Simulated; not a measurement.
**VSi2N4 bilayer (AA') in a perpendicular field**

What dipole does a perpendicular field induce in the VSi2N4 bilayer (AA'), and does the gap follow? A positive field points along +c.

Calculated with an electronic-structure code; plane-wave DFT, PBE+U-D3(BJ), built-in PAW.

This is a report of a sequence of runs, with most program output left out.

## (1) Set-up

The cell holds 14 atoms: 8 N, 4 Si and 2 V. Its edges and angles: a = 2.920 Å, b = 2.920 Å, c = 64.762 Å, α = 90.0°, β = 90.0°, γ = 120.0°. Regions: layer 1: VSi2N4, 7 atoms (4 N, 2 Si and 1 V); layer 2: VSi2N4, 7 atoms (4 N, 2 Si and 1 V). Vacuum lies along c.

Structure file:

```xyz
14
Lattice="2.9200 0.0000 0.0000 -1.4600 2.5288 0.0000 0.0000 0.0000 64.7616" Properties=species:S:1:pos:R:3
N     0.0000    0.0000   23.9500
Si    0.0000    1.6859   24.4194
N     0.0000    1.6859   26.1694
V     0.0000    0.0000   27.3654
N     0.0000    1.6859   28.5614
Si    0.0000    1.6859   30.3114
N     0.0000    0.0000   30.7808
N     0.0000    1.6859   33.9808
Si    0.0000    0.0000   34.4502
N     0.0000    0.0000   36.2002
V     0.0000    1.6859   37.3962
N     0.0000    0.0000   38.5922
Si    0.0000    0.0000   40.3422
N     0.0000    1.6859   40.8116
```

## (2) Relaxing the slab

The starting cell is a guess, so the in-plane lattice and the atoms are relaxed first, with the slab cut off from its images along the normal.

Contents of input.yaml:

```yaml
crystal:
  lattice:
    - [2.92, 0.0, 0.0]
    - [-1.46, 2.5287941791, 0.0]
    - [0.0, 0.0, 64.7616282352]
  atoms:
    - { symbol: "N", position: [0.0, 0.0, 0.3698177556] }
    - { symbol: Si, position: [0.3333333333, 0.6666666667, 0.3770663733] }
    - { symbol: "N", position: [0.3333333333, 0.6666666667, 0.4040885474] }
    - { symbol: V, position: [0.0, 0.0, 0.4225558839], spin: 1.0 }
    - { symbol: "N", position: [0.3333333333, 0.6666666667, 0.4410232203] }
    - { symbol: Si, position: [0.3333333333, 0.6666666667, 0.4680453945] }
    - { symbol: "N", position: [0.0, 0.0, 0.4752940122] }
    - { symbol: "N", position: [0.3333333333, 0.6666666667, 0.5247059878] }
    - { symbol: Si, position: [0.0, 0.0, 0.5319546055] }
    - { symbol: "N", position: [0.0, 0.0, 0.5589767797] }
    - { symbol: V, position: [0.3333333333, 0.6666666667, 0.5774441161], spin: -1.0 }
    - { symbol: "N", position: [0.0, 0.0, 0.5959114526] }
    - { symbol: Si, position: [0.0, 0.0, 0.6229336267] }
    - { symbol: "N", position: [0.3333333333, 0.6666666667, 0.6301822444] }
  periodic: [true, true, false]
magnetization:
  spin_polarized: true
kpoints:
  mp_grid: { grid: [12, 12, 1] }
hamiltonian:
  xc: pbe
  dispersion: d3bj
  hubbard: { sites: [{ species: V, l: d, u_eff: 3.0 }] }
scf:
  occupations: { method: fermi_dirac, width: 0.05 }
  convergence: { dr2_threshold: 1.0e-09 }
relax:
  f_tol: 0.004
  max_steps: 90
  cell: {}
output:
  write_potential: true
  write_density: true
  volumetric_format: npy
```

Command:

```sh
> dft run input.yaml --threads 4 --pin off --max-ram 6144MiB --backend cpu --events-out ev --progress --plain --runs-dir out
```

Wall time 6.8 min (4 threads of Intel Xeon Platinum 8259CL at 2.50GHz (Skylake/Cascade Lake), shared host); peak memory 1.8 GiB; 26 min of CPU time.

Relaxation path:

| step | energy less that of the first step (eV) | largest force component (eV/Å) | volume (Å³) |
| --- | --- | --- | --- |
| 1 | 0.0000 | 1.0008 | 478.20 |
| 2 | -0.2726 | 0.1876 | 469.15 |
| 3 | -0.2938 | 0.0817 | 464.88 |
| 4 | -0.2945 | 0.0285 | 464.72 |
| 5 | -0.2949 | 0.0064 | 464.71 |
| 6 | -0.2949 | 0.0033 | 464.71 |
| 7* | -0.2841 | 0.0036 | 464.71 |
| 8 | -0.2844 | 0.0031 | 464.49 |
| 9* | -0.2842 | 0.0031 | 464.49 |
| 9* | -0.2842 | 0.0031 | 464.49 |

Relaxation steps marked * repeat the geometry before them on a plane-wave basis chosen anew for their cell, so energy and pressure can jump there.

Forces are held to the 6 operations that the run works with; a distortion that breaks them can't arise in this run.

| cell as run | before | after | change |
| --- | --- | --- | --- |
| a (Å) | 2.920 | 2.878 | -1.4 % |
| b (Å) | 2.920 | 2.878 | -1.4 % |

The atoms that moved most (Å, along periodic axes as changes of fractional coordinates times the final cell, across vacuum about the mean position):

| atom | dx | dy | dz | length |
| --- | --- | --- | --- | --- |
| Si2 | 0.000 | 0.000 | 0.208 | 0.208 |
| Si13 | 0.000 | 0.000 | -0.208 | 0.208 |
| N3 | 0.000 | 0.000 | 0.207 | 0.207 |
| N12 | 0.000 | 0.000 | -0.207 | 0.207 |
| N8 | 0.000 | 0.000 | -0.189 | 0.189 |
| N7 | 0.000 | 0.000 | 0.189 | 0.189 |
| V4 | 0.000 | 0.000 | 0.172 | 0.172 |
| V11 | 0.000 | 0.000 | -0.172 | 0.172 |

The relaxed structure:

```cif
data_structure
_symmetry_space_group_name_H-M 'P 1'
_symmetry_Int_Tables_number 1
_cell_length_a 2.8778
_cell_length_b 2.8778
_cell_length_c 64.7616
_cell_angle_alpha 90.000
_cell_angle_beta 90.000
_cell_angle_gamma 120.000
_cell_volume 464.49
loop_
_atom_site_label
_atom_site_type_symbol
_atom_site_fract_x
_atom_site_fract_y
_atom_site_fract_z
_atom_site_occupancy
N1 N 0.00000 0.00000 0.37208 1
Si2 Si 0.33333 0.66667 0.38028 1
N3 N 0.33333 0.66667 0.40728 1
V4 V 0.00000 0.00000 0.42522 1
N5 N 0.33333 0.66667 0.44314 1
Si6 Si 0.33333 0.66667 0.47013 1
N7 N 0.00000 0.00000 0.47822 1
N8 N 0.33333 0.66667 0.52178 1
Si9 Si 0.00000 0.00000 0.52987 1
N10 N 0.00000 0.00000 0.55686 1
V11 V 0.33333 0.66667 0.57478 1
N12 N 0.00000 0.00000 0.59272 1
Si13 Si 0.00000 0.00000 0.61972 1
N14 N 0.33333 0.66667 0.62792 1
```

This step gave:

* energy at zero smearing: -11450.6462 eV

Site moment by atom:

| atom | site moment (μB) |
| --- | --- |
| N1 | -0.004 |
| Si2 | 0.002 |
| N3 | -0.094 |
| V4 | 0.899 |
| N5 | -0.094 |
| Si6 | 0.002 |
| N7 | -0.004 |
| N8 | 0.004 |
| Si9 | -0.002 |
| N10 | 0.094 |
| V11 | -0.899 |
| N12 | 0.094 |
| Si13 | -0.002 |
| N14 | 0.004 |

The lattice constant a goes from 2.920 to 2.878 Å.

## (3) Atoms held, field 0

A sawtooth potential applies the field, turning back in the middle of the vacuum. With the dipole correction the typed value is the field outside the slab. The induced dipole is small, so the SCF threshold is tight.

The cell differs from the one that the last finished run ended in (c 64.762 → 34.569 Å).

Contents of input.yaml:

```yaml
crystal:
  lattice:
    - [2.8778187697, 0.0, 0.0]
    - [-1.4389093848, 2.492264162, 0.0]
    - [0.0, 0.0, 34.5685375649]
  atoms:
    - { symbol: "N", position: [0.0, 0.0, 0.2603523503] }
    - { symbol: Si, position: [0.3333333333, 0.6666666667, 0.2757068919] }
    - { symbol: "N", position: [0.3333333333, 0.6666666667, 0.3263016606], spin: -0.09 }
    - { symbol: V, position: [0.0, 0.0, 0.3599003063], spin: 0.9 }
    - { symbol: "N", position: [0.3333333333, 0.6666666667, 0.3934743904], spin: -0.09 }
    - { symbol: Si, position: [0.3333333333, 0.6666666667, 0.4440370467] }
    - { symbol: "N", position: [0.0, 0.0, 0.4591914739] }
    - { symbol: "N", position: [0.3333333333, 0.6666666667, 0.5408085186] }
    - { symbol: Si, position: [0.0, 0.0, 0.5559629449] }
    - { symbol: "N", position: [0.0, 0.0, 0.6065256083], spin: 0.09 }
    - { symbol: V, position: [0.3333333333, 0.6666666667, 0.640099697], spin: -0.9 }
    - { symbol: "N", position: [0.0, 0.0, 0.6736983448], spin: 0.09 }
    - { symbol: Si, position: [0.0, 0.0, 0.7242931084] }
    - { symbol: "N", position: [0.3333333333, 0.6666666667, 0.7396476497] }
magnetization:
  spin_polarized: true
kpoints:
  mp_grid: { grid: [18, 18, 1] }
  band_path:
    path: [[0, 0, 0], [0.5, 0, 0], [0.33333333, 0.33333333, 0], [0, 0, 0]]
    npoints: 16
hamiltonian:
  xc: pbe
  dispersion: d3bj
  hubbard: { sites: [{ species: V, l: d, u_eff: 3.0 }] }
scf:
  occupations: { method: fermi_dirac, width: 0.05 }
  convergence: { dr2_threshold: 1.0e-10 }
efield:
  axis: 3
  dipole_correction: true
  ramp_position: 0.97
  ramp_width: 0.06
  amplitude: 0
output:
  dos: { projected: true, e_range: [-6, 5] }
  bader: true
  write_potential: true
  write_density: true
  volumetric_format: npy
  elf: true
```

Elapsed: 1.9 min, on 4 threads; peak memory 1.7 GiB.

This step gave:

```yaml
energy_at_zero_smearing: -11450.6500 eV
dipole_along_the_normal: 1.37e-6 e·Å
gap_along_the_path: 0.1448 eV
ionisation_energy_upper_face: 6.049 eV
electron_affinity_upper_face: 5.904 eV
gap_the_smaller_of_path_and_mesh: 0.1448 eV
```

The electron's electrostatic potential energy less the Fermi level oscillates, so the rows of the table below give means over windows of 1 Å about each position, cut where the curve ends. Its maxima inside the range that stand out by 2 % of the span (Å: eV): 11.2: -7.00, 13.7: -7.03, 17.3: -0.887, 20.9: -7.03, 23.3: -7.00. Its minima: 10.1: -9.75, 12.4: -9.37, 14.8: -9.80, 19.7: -9.80, 22.2: -9.37, 24.5: -9.75.

Running mean over a fixed 2.7 Å (it still follows the layers) of the planar mean; the ramp of the sawtooth is left out. The electron's electrostatic potential energy less the Fermi level by z; means over each step:

| z (Å) | electron's electrostatic potential energy less the Fermi level (eV) |
| --- | --- |
| 4 | 5.98 |
| 5 | 5.97 |
| 6 | 5.95 |
| 7 | 5.15 |
| 8 | -1.14 |
| 9 | -7.41 |
| 10 | -9.32 |
| 11 | -7.48 |
| 12 | -8.45 |
| 13 | -8.19 |
| 14 | -7.74 |
| 15 | -9.30 |
| 16 | -7.11 |
| 17 | -2.19 |
| 18 | -4.34 |
| 19 | -8.32 |
| 20 | -9.10 |
| 21 | -7.31 |
| 22 | -8.93 |
| 23 | -7.55 |
| 24 | -8.47 |
| 25 | -8.81 |
| 26 | -5.47 |
| 27 | 2.39 |
| 28 | 5.78 |
| 29 | 5.97 |
| 30 | 5.98 |
| 31 | 5.98 |

The density of states has structure finer than the step of the table below, so its rows give means over 0.25 eV, whole bins alone (the curve runs from -6 to 2.05 eV). Peaks (eV: height): total -4.790: 20.8, -4.730: 17.5, -2.610: 16.8, -1.810: 13.3, -1.750: 14.1, -1.670: 15.7, -1.450: 13.3; up = down -4.790: 10.4, -4.730: 8.76, -2.610: 8.38, -1.810: 6.64, -1.750: 7.03, -1.670: 7.83, -1.450: 6.63.

Density of states against energy, zero at the Fermi level of the run, which the smearing sets inside the gap; means over each step; values in states/eV a cell:

| energy (eV) | total | up = down |
| --- | --- | --- |
| -5.75 | 4.86 | 2.43 |
| -5.50 | 7.20 | 3.60 |
| -5.25 | 6.43 | 3.21 |
| -5.00 | 6.89 | 3.44 |
| -4.75 | 14.7 | 7.34 |
| -4.50 | 9.05 | 4.53 |
| -4.25 | 4.55 | 2.28 |
| -4.00 | 4.37 | 2.18 |
| -3.75 | 6.48 | 3.24 |
| -3.50 | 5.69 | 2.85 |
| -3.25 | 4.36 | 2.18 |
| -3.00 | 7.20 | 3.60 |
| -2.75 | 7.58 | 3.79 |
| -2.50 | 9.84 | 4.92 |
| -2.25 | 8.92 | 4.46 |
| -2.00 | 7.83 | 3.92 |
| -1.75 | 12.2 | 6.12 |
| -1.50 | 9.86 | 4.93 |
| -1.25 | 7.61 | 3.81 |
| -1.00 | 4.96 | 2.48 |
| -0.75 | 1.52 | 0.762 |
| -0.50 | 1.04 | 0.520 |
| -0.25 | 0.213 | 0.106 |
| 0.00 | 0.00931 | 0.00465 |
| 0.25 | 0.122 | 0.0608 |
| 0.50 | 0.290 | 0.145 |
| 0.75 | 0.438 | 0.219 |
| 1.00 | 0.626 | 0.313 |
| 1.25 | 3.60 | 1.80 |
| 1.50 | 4.10 | 2.05 |
| 1.75 | 1.95 | 0.973 |

Projected DOS per atom over height of the atomic layer and energy from the Fermi level. Layers: N Si N V N Si N N Si N V N Si N from below.

Ten even steps from '_' (0.00 states/eV) to '@' (1.53 states/eV), each cell a mean:
```
______**____________**______
______@@____________@@______
______**____________**______
______..____________..______
____________________________
____________________________
______..____________..______
______--____________--______
..__::%%::__::::__::%%::__..
==__**==**__++++__**==**__==
##__@@++@@__++++__@@++@@__##
--__**++**__----__**++**__--
==__##++**__====__**++##__==
::__++==++__----__++==++__::
::__------__::::__------__::
==__------__====__------__==
--__......__----__......__--
==..::..::..====..::..::..==
%%::##==##::@@@@::##==##::%%
==..==::==..====..==::==..==
--..==..--..====..--..==..--
::..::..::..----..::..::..::
```
Columns: height of the atomic layer (Å) from 9 to 25.6 (not evenly spaced); rows upwards: energy from the Fermi level (eV) from -5.96 to 2.05.

Projected DOS per atom, spin up over height of the atomic layer and energy from the Fermi level. Layers: N Si N V N Si N N Si N V N Si N from below.

Ten even steps from '_' (0.00 states/eV) to '@' (1.31 states/eV), each cell a mean:
```
______++____________..______
______--____________##______
______::____________++______
______..____________________
____________________________
____________________________
______..____________________
______--____________________
..__::@@::__....____________
..__------__::--__==..==__::
==__==--==__----__**--**__==
::__------__..::__==::--__::
::__====--__::::__==::==__--
..__------__::..__--..--__..
..__::::::__....__::..::__..
::__..::..__::::__::..::__::
::__......__::::__..__..__::
::__......__::::__..__..__::
++..==--==..++++..==::==..++
::..::..::..::::..::..::..::
::__::......::::..::..::..::
..__..__..__....__..__..__..
```
Columns: height of the atomic layer (Å) from 9 to 25.6 (not evenly spaced); rows upwards: energy from the Fermi level (eV) from -5.96 to 2.05.

Projected DOS per atom, spin down over height of the atomic layer and energy from the Fermi level. Layers: N Si N V N Si N N Si N V N Si N from below.

Ten even steps from '0' (0.00 states/eV) to '9' (1.31 states/eV), each cell a mean:
```
00010000005000
00070000003000
00050000002000
00000000001000
00000000000000
00000000000000
00000000001000
00000000003000
00000011029201
20414032033301
40636033043404
20324021033302
30424022034402
10313012033301
10212011022201
20212022012102
20101022011102
20101022011102
51424155143415
21212122121212
21212122111202
10101011010101
```
Columns: height of the atomic layer (Å) from 9 to 25.6 (not evenly spaced); rows upwards: energy from the Fermi level (eV) from -5.96 to 2.05.

Deep bands are left out, so band numbers here count from the lowest band kept and differ from the log's. The electronic bands at the labelled points (eV, zero at the Fermi level of the run, which the smearing sets inside the gap; # counts the bands kept):

| point | up #22 | up #23 | up #24 | up #25 | down #22 | down #23 | down #24 | down #25 |
| --- | --- | --- | --- | --- | --- | --- | --- | --- |
| Γ | -1.24 | -1.12 | -0.36 | 2.79 | -1.24 | -1.12 | -0.36 | 2.79 |
| halfway | -1.56 | -1.33 | -1.09 | 1.74 | -1.56 | -1.33 | -1.09 | 1.74 |
| M | -1.40 | -1.38 | -1.16 | 1.28 | -1.40 | -1.38 | -1.16 | 1.28 |
| halfway | -1.36 | -1.22 | -0.74 | 0.93 | -1.36 | -1.22 | -0.74 | 0.93 |
| K | -0.97 | -0.92 | -0.07 | 0.07 | -0.97 | -0.92 | -0.07 | 0.07 |
| halfway | -1.61 | -1.45 | -1.17 | 1.58 | -1.61 | -1.45 | -1.17 | 1.58 |
| Γ | -1.24 | -1.12 | -0.36 | 2.79 | -1.24 | -1.12 | -0.36 | 2.79 |

Spin density in the ca plane at fractional y = 0.667, with atoms of Si and N and V within 0.2 Å of it.

Values in units of 1e-2 e/Å³, 5 rows by 16 columns, each cell a mean:
```
 0.0  0.0  0.0  0.0  0.0  0.0  0.0  0.6  8.7  2.5  0.1  0.0  0.0  0.0  0.0  0.0
 0.0  0.0  0.0  0.0  0.0  0.0  0.0 -0.5  5.4  1.1 -0.4  0.0  0.0  0.0  0.0  0.0
 0.0  0.0  0.0  0.0  0.0  0.0  0.3 -6.3 -0.2 -5.1 -1.8  0.2  0.0  0.0  0.2  0.3
 0.0  0.0  0.0  0.0  0.0  0.0  0.5 -6.5 -1.2 -6.2 -1.2  0.2  0.0  0.0  0.3  0.5
 0.0  0.0  0.0  0.0  0.0  0.0  0.0 -2.0  3.2 -0.5 -1.0  0.1  0.0  0.0  0.0  0.0
```
Columns run along c (16.0 Å, from fractional 0.11 to 0.57 of the cell), rows up along a (2.9 Å). Atoms in or near the plane, at fractional coordinates: Si at (0.28, 0.33), N at (0.33, 0.33), N at (0.39, 0.33), Si at (0.44, 0.33), N at (0.54, 0.33).

Electrostatic potential energy in the ca plane at fractional y = 0.667, with atoms of Si and N and V within 0.2 Å of it. With pseudopotentials it is smooth inside the atoms' cores, unlike the true potential.

Ten even steps from '0' (-55 eV) to '9' (9 eV), each cell a mean:
```
99998888999999876789998888999987678999999999
99998888999999876789999888999987678999999999
89987778999999877889998767899988778999999999
55874236899997557899986444799998745899999999
01561004899994005999984454589998301699999999
00551004799994005999984454589998301699999999
44774126899997447899985444689998635899999999
89987678999999877889998667899988778999999999
```
Columns run along c (16.0 Å, from fractional 0.39 to 0.85 of the cell; values clipped at the 3rd and 97th percentile), rows up along a (2.9 Å). Atoms in or near the plane, at fractional coordinates: N at (0.39, 0.33), Si at (0.44, 0.33), N at (0.54, 0.33), V at (0.64, 0.33), N at (0.74, 0.33).

Valence density in the ca plane at fractional y = 0.667, with atoms of Si and N and V within 0.2 Å of it. It is the smooth field of the valence electrons, not physical close to the nuclei.

Ten steps, logarithmic in the rise over the least value, from '0' (0 e/Å³) to '9' (13 e/Å³), each cell a mean:
```
21112333210001222222333222333222222100000000
21112333210001222222333222333222222100000000
33222333210012343212233333332222343210000000
55432232210124554211124676321123555310000000
76542112100136765311126998521123676520000000
77542112100136775311126998521123677520000000
65432222210124664211124786321123565420000000
33222333210012343212233343322122343210000000
```
Columns run along c (16.0 Å, from fractional 0.39 to 0.85 of the cell), rows up along a (2.9 Å). Atoms in or near the plane, at fractional coordinates: N at (0.39, 0.33), Si at (0.44, 0.33), N at (0.54, 0.33), V at (0.64, 0.33), N at (0.74, 0.33).

The gap is 0.14 eV, with the valence edge 6.05 eV and the conduction edge 5.90 eV under the upper vacuum level.

## (4) Atoms held, field 0.05 V/Å

input.yaml: that of step 3 with these lines changed.

```diff
@@ -39,6 +39,4 @@
   ramp_width: 0.06
-  amplitude: 0
+  amplitude: 0.05
 output:
-  dos: { projected: true, e_range: [-6, 5] }
-  bader: true
   write_potential: true
@@ -46,2 +44 @@
   volumetric_format: npy
-  elf: true
```

Wall time 74 s (4 threads); peak memory 1.7 GiB; 4.9 min of CPU time.

The dipole is 0.0328 e·Å, and the gap 0.095 eV.

## (5) Single point, field -0.05 V/Å

input.yaml: that of step 4 with these lines changed.

```diff
@@ -39,3 +39,3 @@
   ramp_width: 0.06
-  amplitude: 0.05
+  amplitude: -0.05
 output:
```

The job ended after 73 s (4 threads; peak memory 1.7 GiB).

The dipole is -0.0328 e·Å, and the gap 0.095 eV.

## (6) Single point, field 0.1 V/Å

input.yaml: that of step 5 with these lines changed.

```diff
@@ -39,3 +39,3 @@
   ramp_width: 0.06
-  amplitude: -0.05
+  amplitude: 0.1
 output:
```

Wall time 72 s (4 threads); peak memory 1.7 GiB; 4.7 min of CPU time.

The dipole is 0.0656 e·Å, and the gap 0.044 eV.

## (7) Single point, field 0.2 V/Å

input.yaml: that of step 6 with these lines changed.

```diff
@@ -39,3 +39,3 @@
   ramp_width: 0.06
-  amplitude: 0.1
+  amplitude: 0.2
 output:
```

It took 71 s on 4 threads; peak memory 1.7 GiB; 4.7 min of CPU time.

The dipole is 0.131 e·Å.

## (8) Single point, field 0.3 V/Å

input.yaml: that of step 7 with these lines changed.

```diff
@@ -39,4 +39,6 @@
   ramp_width: 0.06
-  amplitude: 0.2
+  amplitude: 0.3
 output:
+  dos: { projected: true, e_range: [-6, 5] }
+  bader: true
   write_potential: true
@@ -44 +46,2 @@
   volumetric_format: npy
+  elf: true
```

Wall time 1.9 min (4 threads); peak memory 1.7 GiB; 7.6 min of CPU time.

The dipole is 0.196 e·Å.

[end of part 1 of 2]

[Logs are printed without paths, hosts, clocks, repeated set-up lines and the standing remarks that a program may print on its own settings, such as how far it seeks lower states.]

[Hosts, paths, dates, database ids (printed as entryN), source tags and the programs' standing remarks are cut or masked in the printed files.]

[Maps of the electrostatic potential energy from the program leave out the sawtooth potential of an applied field or a dipole correction, so their vacuum need not be flat; planar profiles and work functions include it.]
